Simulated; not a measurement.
In doubt: masses and optical values from hybrid runs of this build are listed as unsure, which bears on the screening that GW takes from such a start.

Rows from a G0W0 calculation on GeSe2/GeSe2/GeSe2 (1T multilayer) (G0W0 on HSE06, plane waves, PAW; PAW set soft_1; 3×3×1 mesh, 421 empty bands, screening to 46 eV, PAW set soft_1 files), in eV. Spin-orbit coupling is left out.

```tsv
row	Σx	Σc	Vxc	Z
A	-17.74	2.16	-16.08	0.74
B	-10.65	-3.07	-14.04	0.75
C	-11.82	-3.14	-15.09	0.77
D	-11.37	-3.37	-15.14	0.76
E	-10.79	-2.91	-13.89	0.76
F	-17.95	2.20	-16.22	0.74
```

Q: Which rows are filled states and which are empty ones, and how can one tell?

Filled: A and F. Empty: B, C, D and E. The sign of Σc tells: for a filled state bare exchange, which holds its interaction with itself, lies below Vxc (Σx − Vxc is -1.7 eV or lower here) and screening gives part back as a positive Σc. For an empty state Σx lies above Vxc (+3.1 eV or more) and the Coulomb hole leaves Σc negative.

Run time: 7.5 min on 4 threads of Arm Neoverse V2, shared host (G0W0, HSE06, GeSe2, 9 atoms, k-mesh 3×3×1, cutoff 420 eV, 421 empty bands, screening cutoff 46 eV, contour deformation).

[Paths, hosts, dates, memory and timing lines, banners, echoed tables and standing remarks are left out of the program output.]

[Logs are printed without paths, hosts, clocks, repeated set-up lines and the standing remarks that a program may print on its own settings, such as how far it seeks lower states.]

[Runs of the session that timed out or met a known fault of the program may be left out.]

[Cells called generated may have been cut or substituted from an entry of the Crystallography Open Database or the Materials Project.]

[Hosts, paths, dates, database ids (printed as entryN), source tags and the programs' standing remarks are cut or masked in the printed files.]
